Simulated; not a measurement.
# How many bands does the GW gap of GeH/GeH (chair bilayer) need?

Aim: see how the G0W0 gap of GeH/GeH (chair bilayer) on PBEsol moves with empty bands and screening cutoff, and what each rung costs.

Main program and level: unnamed code; G0W0 on PBEsol, plane waves, PAW; PAW set soft_1.

**1. Set-up**

The cell holds 8 atoms: 4 Ge and 4 H. Cell: a = 3.998 Å, b = 3.998 Å, c = 40.000 Å, α = 90.0°, β = 90.0°, γ = 120.0°. Regions: layer 1 (GeH), 4 atoms (2 Ge and 2 H); layer 2 (GeH), 4 atoms (2 Ge and 2 H). Vacuum lies along c.

The structure was relaxed with PBEsol-D3(BJ). The runs that relaxed it are not among those shown. The Coulomb interaction is cut off across the vacuum.

**2. 206 empty bands, screening to 30 eV**

Now the one-shot GW correction: screening in the RPA, then the self-energy of the levels asked for. This step takes PAW set soft_1 files.

Input file input.yaml:

```yaml
crystal:
  lattice:
    - [3.998435107, 0.0, 0.0]
    - [-1.9992175535, 3.462746378, 0.0]
    - [0.0, 0.0, 40.0]
  atoms:
    - { symbol: Ge, position: [0.3333333333, 0.6666666667, 0.4520411675] }
    - { symbol: Ge, position: [0.6666666667, 0.3333333333, 0.4337475179] }
    - { symbol: H, position: [0.3333333333, 0.6666666667, 0.4906471677] }
    - { symbol: H, position: [0.6666666667, 0.3333333333, 0.3950850362] }
    - { symbol: Ge, position: [0.3333333333, 0.6666666667, 0.5662524821] }
    - { symbol: Ge, position: [0.6666666667, 0.3333333333, 0.5479588325] }
    - { symbol: H, position: [0.3333333333, 0.6666666667, 0.6049149638] }
    - { symbol: H, position: [0.6666666667, 0.3333333333, 0.5093528323] }
  periodic: [true, true, false]
kpoints:
  mp_grid: { grid: [6, 6, 1] }
hamiltonian:
  xc: pbesol
  pseudopotentials: { kind: paw, paw: { folder: soft_1 }, xc_functional: pbe }
scf:
  occupations: { method: fixed }
gw:
  n_empty_bands: 206
  ecut_chi: 30
  qp_bands: [v2, c2]
  qp_kpoints: band_edges
  screening: { model: contour_deformation }
```

Launch:

```bash
$ dft run input.yaml --threads 4 --pin off --max-ram 17510MiB --backend cpu --events-out ev --progress --plain --runs-dir out
```

Numbers of over 12 decimals in the logs are rounded to 6 here.

Log:

```text
Engine: dft, aarch64-unknown-linux-gnu
Pseudopotentials: kind: paw
Pseudopotential: Ge, paw, valence charge 14, recommended cutoff 420 eV (normal), soft_1/Ge.paw
Pseudopotential: H, paw, valence charge 1, recommended cutoff 420 eV (normal), soft_1/H.paw
Functional definition: PBEsol
  exchange = pbesol_x
  correlation = pbesol_c
Crystal: 8 atoms, lattice volume = 553.823 Å³
Basis set: ecut = 420 eV, 10909 PW (Γ)
Bands: 38, of which v1, the nominal top of the filled ones, is band 30 counted from 1 (29 counted from 0)
Symmetry: 12 space group operations
Space group: P-3m1 (ITA 164), of the structure as read, at distance tolerance 8.2e-5 Å
k-points: 7 of 36
Non-local potential: Ge, projectors of the file, l = 0: 2, l = 1: 2, l = 2: 3, l = 3: 1
Non-local potential: H, projectors of the file, l = 0: 2, l = 1: 1
PAW form: soft (Blöchl's): semilocal exchange-correlation on the pseudo side does not see the compensation charge
PAW frozen core: Ge, regenerated for the run's functional, and the local potential with it (the file was generated under x = pbe(κ = 0.804, μ = 0.219515), c = pbe(β = 0.066725))
PAW one-centre angular grid: Ge, 590 points (default); XC on 64 Gauss nodes
PAW one-centre angular grid: H, 110 points (default); XC on 64 Gauss nodes
Initial density: superposition of atomic densities (neutral atoms: chi_scale 0, normalization atom)
Initial wavefunctions: pseudopotential atomic-orbital guess
Functional: x = pbesol(κ = 0.804, μ = 0.123457), c = pbesol(β = 0.046)
SCF iter   1: F=—  HF=-17076.499438 eV  |F-HF|=—  |Δ(HF+E_count)|=         —  Δρ=2.62e-2  dr2=3.19e0  ethr=3.10e-3  ⟨swp⟩=6.4  Hψ=1028  notcnv=0  defer=38
preconditioner: auto → Resta (q_TF=auto, 1.884 Å⁻¹)  ε∞=1.5  [insulator: Δε(μ)=1.161 eV  Ē_g=9.766 eV  n_scr=64 (ndim 8)  ℏωp=7.1 eV  f_vac=0.736  ε∞_Penn≈1.5  vacuum switching on, ρ_ref=6.9e-3 e/Å³]
SCF iter   2: F=—  HF=-17075.746059 eV  |F-HF|=—  |Δ(HF+E_count)|=   7.53e-1  Δρ=1.15e-2  dr2=6.46e-1  ethr=3.10e-3  ⟨swp⟩=2.4  Hψ=393  notcnv=0  defer=39
SCF iter   3: F=—  HF=-17075.612926 eV  |F-HF|=—  |Δ(HF+E_count)|=   1.33e-1  Δρ=2.41e-3  dr2=1.77e-1  ethr=1.08e-3  ⟨swp⟩=3.6  Hψ=382  notcnv=0  defer=40
SCF iter   4: F=—  HF=-17075.579989 eV  |F-HF|=—  |Δ(HF+E_count)|=   3.29e-2  Δρ=9.28e-4  dr2=9.04e-3  ethr=2.95e-4  ⟨swp⟩=3.6  Hψ=377  notcnv=0  defer=40
SCF iter   5: F=—  HF=-17075.580515 eV  |F-HF|=—  |Δ(HF+E_count)|=   5.26e-4  Δρ=3.60e-4  dr2=4.17e-4  ethr=1.51e-5  ⟨swp⟩=3.4  Hψ=408  notcnv=0  defer=41
SCF iter   6: F=—  HF=-17075.581049 eV  |F-HF|=—  |Δ(HF+E_count)|=   5.35e-4  Δρ=7.21e-5  dr2=2.75e-5  ethr=6.95e-7  ⟨swp⟩=3.0  Hψ=527  notcnv=0  defer=41
SCF iter   7: F=—  HF=-17075.581093 eV  |F-HF|=—  |Δ(HF+E_count)|=   4.34e-5  Δρ=1.95e-5  dr2=1.94e-6  ethr=4.59e-8  ⟨swp⟩=2.3  Hψ=483  notcnv=0  defer=40
SCF iter   8: F=—  HF=-17075.581097 eV  |F-HF|=—  |Δ(HF+E_count)|=   4.61e-6  Δρ=4.78e-6  dr2=1.24e-7  ethr=3.24e-9  ⟨swp⟩=3.6  Hψ=522  notcnv=0  defer=40
SCF iter   9: F=-17075.581098 eV  HF=-17075.581098 eV  |F-HF|=1.11e-8  |Δ(HF+E_count)|=   3.33e-7  Δρ=8.33e-7  dr2=5.15e-9  ethr=1.67e-10  ⟨swp⟩=16.9  Hψ=1407  notcnv=0
SCF 1 converged in 9 iterations: F = -17075.581098 eV  dr2 = 5.15e-9
  greatest PAW one-centre occupation: 0.998 electrons in one spin orbital (limit 2), on the Ge atom at site 5 (counted from 0), in its partial waves of l = 2
NSCF: frozen V_eff on 7 k-points
G₀W₀ screening: q 1/7
[... further progress lines ...]
SCF converged after 9 iterations
Free energy (F): -17075.581098 eV
Harris-Foulkes:  -17075.581098 eV  (|F-HF|=1.11e-8)
Internal energy: -17075.581098 eV  (E = F + TS)
E sigma→0 (E₀):  -17075.581098 eV
Fermi energy:    -4.822888 eV
--- Per-component energies (eV) ---
  E_band       = -1346.304819
  E_kinetic    = 423.028497
  E_local      = -180569.993148  (includes V_loc(G=0)·N_el)
  E_nonlocal   = 884.068021
  E_hartree    = 89698.856508
  E_xc         = -317.310940
  E_vxc        = -303.562583  (∫ρ·V_xc dr)
  E_paw        = -7896.251375  (= ΣΔE_a)
  E_vpaw       = -1177.552032  (= ΣTr[D̂ρ^β])
  E_aug_tail   = -0.003546  (compensation charges beyond the density's cutoff)
  E_ewald      = 80698.353133
  E_core_change = 3.671751  (= ΣΔE_core)
  E_smearing   = -0.000000  (= −TS)
  E_closure    = -0.000000  (closes the sum)
  Σ components = -17075.581098   (vs F -17075.581098, Δ=0.00e0)
--- Band table (eV; the first three rows and the last of 7) ---
  k-point 0: bands = [... 26 lower, -4.9133, -4.9133, -4.8229, -4.8229, -3.7186, -3.4422, -1.0754 (-1.0754°), -0.7330, ... 4 higher]
  k-point 1: bands = [... 26 lower, -6.9195, -6.3598, -5.4642, -5.3655, -2.4460, -2.2617, -1.1372 (-1.1372°), -0.6071 (-0.6071°), ... 4 higher]
  k-point 2: bands = [... 26 lower, -7.4837, -7.2334, -6.2176, -6.1127, -2.9603, -2.6127, -1.1328, -0.5833 (-0.5833°), ... 4 higher]
  k-point 6: bands = [... 26 lower, -8.3676, -8.2257, -7.5710, -7.5710, -1.3532, -0.9190, -0.9190, -0.0070, ... 4 higher]
  ° read free of the cell's end (the report's vacuum.weakly_bound_levels)
--- G₀W₀: contour deformation, 6 samples at zero and on the imaginary axis and 2 off it, 36 q-points, 206 empty bands' worth ---
  eigenvalues of the whole cell's RPA ε∞ on this k-mesh (on a slab, of 1 + 4πα/V) = 1.1813, 6.0168, 6.0168; static W/v taken at q = 0 is 0.371019
  bands read: the sum over 236 bands ends inside a degenerate multiplet in 1 slot, whose members it reads at an even weight; the widest, k=0: bands 236 to 239 (counted from 1) at 1/4 each
  gw.qp_kpoints: band_edges: 4 of 7 stored k-points solved, in 1 pass; an edge of the gap read off the rows below is read off those points alone
    valence top: of the k-points left out ik 4 came nearest to being solved in a further pass, in band 30 (counted from 1, as in the quasiparticle table): it holds the edge there only if its correction is more favourable than any solved in that band by at least 1.611 eV; those differ by 0.151 eV
    conduction bottom: of the k-points left out ik 5 came nearest to being solved in a further pass, in band 31 (counted from 1, as in the quasiparticle table): it holds the edge there only if its correction is more favourable than any solved in that band by at least 1.896 eV; those differ by 0.282 eV
  `?` marks the rows in doubt; gw_qp.tsv's column doubts and the gw_qp event give each row's grounds
    ik  band        ε_KS         Σx   Σc(E_QP)       V_xc       Z   E_QP_lin       E_QP  E_QP is
     0    29     -4.8229   -15.5125     1.4020   -14.2101  0.7233    -4.7239    -4.7233  root
     0    30     -4.8229   -15.5125     1.4020   -14.2101  0.7233    -4.7239    -4.7233  root
     0    31     -3.7186   -10.8758    -2.9410   -14.7375  0.7325    -2.6739    -2.7978  root ?
     0    32     -3.4422   -10.0760    -2.8953   -13.7772  0.7270    -2.5506    -2.6364  root
     1    29     -5.4642   -15.1804     1.5548   -13.6497  0.7163    -5.4402    -5.4402  root
     1    30     -5.3655   -15.2847     1.5351   -13.7934  0.7182    -5.3218    -5.3216  root
     1    31     -2.4460    -8.7974    -3.2271   -12.8005  0.7251    -1.6094    -1.6698  root
     1    32     -2.2617    -9.0036    -3.2604   -13.0643  0.7226    -1.3842    -1.4615  root
     2    29     -6.2176   -15.1222     1.8479   -13.2272  0.7079    -6.2648    -6.2646  root
     2    30     -6.1127   -15.2327     1.8282   -13.3763  0.7103    -6.1409    -6.1408  root
     2    31     -2.9603    -7.7722    -3.1996   -11.6238  0.7312    -2.2725    -2.3084  root
     2    32     -2.6127    -8.1918    -3.3021   -12.1834  0.7232    -1.8647    -1.9232  root
     3    29     -6.5095   -15.1286     1.9696   -13.0884  0.7051    -6.5803    -6.5800  root
     3    30     -6.4031   -15.2391     1.9492   -13.2379  0.7072    -6.4551    -6.4549  root
     3    31     -3.0404    -7.8978    -3.1792   -11.7154  0.7303    -2.3673    -2.4019  root
     3    32     -2.9389    -8.0696    -3.2431   -11.9886  0.7273    -2.2207    -2.2629  root
```

The job ended after 77 s (4 threads of Arm Neoverse V1, shared host; peak memory 1.8 GiB; 4.9 min of CPU time).

In the SCF lines HF is the Harris–Foulkes energy and dr2 the Hartree energy of the density residual, in eV; the loop may stop once dr2 is under the threshold and the program's other checks hold. Hψ counts applications of the Hamiltonian.

This step gave:

- bands summed: 236
- plane waves in the screening matrix: 197
- q-points in the mesh: 36
- G0W0 gap on the mesh: 1.925 eV
- k of the valence top: 0, 0, 0
- k of the conduction bottom: 0, 0, 0
- starting gap on the mesh: 1.104 eV
- Z at the valence top: 0.7233
- Z at the conduction bottom: 0.7325
- least direct G0W0 gap on the computed points: 1.925 eV

The gap on the mesh goes from 1.10 eV to 1.93 eV, a correction of +0.82 eV. The program marks an edge row as in doubt. Between the two edge states, bare exchange in place of the xc potential would open the gap by 5.16 eV, and correlation takes back 4.34 eV.

**3. 512 empty bands, screening to 55 eV**

Bands and screening cutoff are moved together, since each hides the error of the other.

Changes to input.yaml since step 2:

```diff
@@ -22,5 +22,6 @@
   occupations: { method: fixed }
+  convergence: { dr2_threshold: 1.0e-10 }
 gw:
-  n_empty_bands: 206
-  ecut_chi: 30
+  n_empty_bands: 512
+  ecut_chi: 55.0
   qp_bands: [v2, c2]
```

Log:

```text
[...]
Crystal: 8 atoms, lattice volume = 553.823 Å³
Basis set: ecut = 420 eV, 10909 PW (Γ)
Bands: 38, of which v1, the nominal top of the filled ones, is band 30 counted from 1 (29 counted from 0)
[... 1 set-up line as in the run before ...]
[...]
k-points: 7 of 36
[...]
SCF iter   1: F=—  HF=-17076.499438 eV  |F-HF|=—  |Δ(HF+E_count)|=         —  Δρ=2.62e-2  dr2=3.19e0  ethr=3.10e-3  ⟨swp⟩=6.4  Hψ=1028  notcnv=0  defer=38
[...]
SCF iter  11: F=-17075.581098 eV  HF=-17075.581098 eV  |F-HF|=4.51e-10  |Δ(HF+E_count)|=  5.13e-10  Δρ=1.16e-7  dr2=8.87e-11  ethr=1.00e-12  ⟨swp⟩=16.6  Hψ=1823  notcnv=0
SCF 1 converged in 11 iterations: F = -17075.581098 eV  dr2 = 8.87e-11
[...]
NSCF: frozen V_eff on 7 k-points
G₀W₀ screening: q 1/7
[... further progress lines ...]
SCF converged after 11 iterations
Free energy (F): -17075.581098 eV
[...]
Internal energy: -17075.581098 eV  (E = F + TS)
E sigma→0 (E₀):  -17075.581098 eV
Fermi energy:    -4.822879 eV
[...]
--- Band table (eV; the first three rows and the last of 7) ---
  k-point 0: bands = [... 26 lower, -4.9133, -4.9133, -4.8229, -4.8229, -3.7185, -3.4422, -1.0754 (-1.0754°), -0.7330, ... 4 higher]
  k-point 1: bands = [... 26 lower, -6.9195, -6.3598, -5.4642, -5.3655, -2.4459, -2.2617, -1.1372 (-1.1372°), -0.6071 (-0.6071°), ... 4 higher]
  k-point 2: bands = [... 26 lower, -7.4837, -7.2334, -6.2176, -6.1126, -2.9602, -2.6127, -1.1328, -0.5833 (-0.5833°), ... 4 higher]
  k-point 6: bands = [... 26 lower, -8.3676, -8.2257, -7.5710, -7.5710, -1.3531, -0.9190, -0.9190, -0.0070, ... 4 higher]
  ° read free of the cell's end (the report's vacuum.weakly_bound_levels)
[...]
0    29     -4.8229   -15.5125     1.0505   -14.2101  0.7185    -5.0787    -5.0747  root
     0    30     -4.8229   -15.5125     1.0505   -14.2101  0.7185    -5.0787    -5.0747  root
     0    31     -3.7185   -10.8758    -3.1236   -14.7375  0.7276    -2.9270    -2.9805  root
     0    32     -3.4422   -10.0760    -3.0885   -13.7772  0.7224    -2.7957    -2.8295  root
     1    29     -5.4642   -15.1804     1.2318   -13.6497  0.7122    -5.7690    -5.7631  root
     1    30     -5.3655   -15.2847     1.2038   -13.7934  0.7138    -5.6581    -5.6529  root
     1    31     -2.4459    -8.7974    -3.4293   -12.8006  0.7217    -1.8460    -1.8721  root
     1    32     -2.2617    -9.0036    -3.4634   -13.0643  0.7189    -1.6324    -1.6644  root
[...]
3    29     -6.5095   -15.1286     1.6732   -13.0884  0.7017    -6.8865    -6.8764  root
     3    30     -6.4030   -15.2391     1.6441   -13.2379  0.7035    -6.7690    -6.7601  root
     3    31     -3.0403    -7.8978    -3.3458   -11.7155  0.7276    -2.5524    -2.5686  root
     3    32     -2.9389    -8.0696    -3.4149   -11.9886  0.7247    -2.4152    -2.4348  root
```

Wall time 5.3 min (4 threads); peak memory 4.4 GiB; 21 min of CPU time.

Numbers from this step:

```yaml
bands_summed: 542
plane_waves_in_the_screening_matrix: 559
q_points_in_the_mesh: 36
g0w0_gap_on_the_mesh: 2.094 eV
k_of_the_valence_top: 0, 0, 0
k_of_the_conduction_bottom: 0, 0, 0
starting_gap_on_the_mesh: 1.104 eV
z_at_the_valence_top: 0.7185
z_at_the_conduction_bottom: 0.7276
least_direct_g0w0_gap_on_the_computed_points: 2.094 eV
```

Against the run with 6×6×1 mesh, 206 empty bands, screening to 30 eV, PAW set soft_1 files, the gap moves by +0.17 eV.

**4. Convergence and cost**

Times are wall times on 4 threads of Arm Neoverse V1, shared host, good to a factor of about two.

```
 mesh           files            frequency  bands summed  cutoff (eV)  start (eV)  G0W0 (eV)     time  host memory (GiB)
6×6×1  PAW set soft_1  contour deformation           236           30       1.104      1.925     77 s                1.8
6×6×1  PAW set soft_1  contour deformation           542           55       1.104      2.094  5.3 min                4.4
```

How the two edges are built up, in eV (the quasiparticle level is the starting level plus Σx plus Σc less Vxc):

```
      run               edge  start      Σx     Σc     Vxc     Z     QP
236 bands        valence top  -4.82  -15.51   1.40  -14.21  0.72  -4.72
236 bands  conduction bottom  -3.72  -10.88  -2.94  -14.74  0.73  -2.80
542 bands        valence top  -4.82  -15.51   1.05  -14.21  0.72  -5.07
542 bands  conduction bottom  -3.72  -10.88  -3.12  -14.74  0.73  -2.98
```

**5. Results**

| Item | Value |
| --- | --- |
| 236 bands, 30 eV | 1.925 eV |
| 542 bands, 55 eV | 2.094 eV |
| mesh and start | 6×6×1, PBEsol |

**Reading.** From 236 to 542 bands the gap moves by +0.17 eV while the time grows 4.1-fold. Σc changes by −0.35 eV at the valence top and −0.18 eV at the conduction bottom, so both edges matter. The mesh in the plane is coarse for a sheet; gap and any exciton binding can still move on denser ones. The many-body steps are scalar-relativistic: spin-orbit coupling is not in them.

[Paths, hosts, dates, memory and timing lines, banners, echoed tables and standing remarks are left out of the program output.]

[Logs are printed without paths, hosts, clocks, repeated set-up lines and the standing remarks that a program may print on its own settings, such as how far it seeks lower states.]

[Runs of the session that timed out or met a known fault of the program may be left out.]

[Cells called generated may have been cut or substituted from an entry of the Crystallography Open Database or the Materials Project.]

[Hosts, paths, dates, database ids (printed as entryN), source tags and the programs' standing remarks are cut or masked in the printed files.]
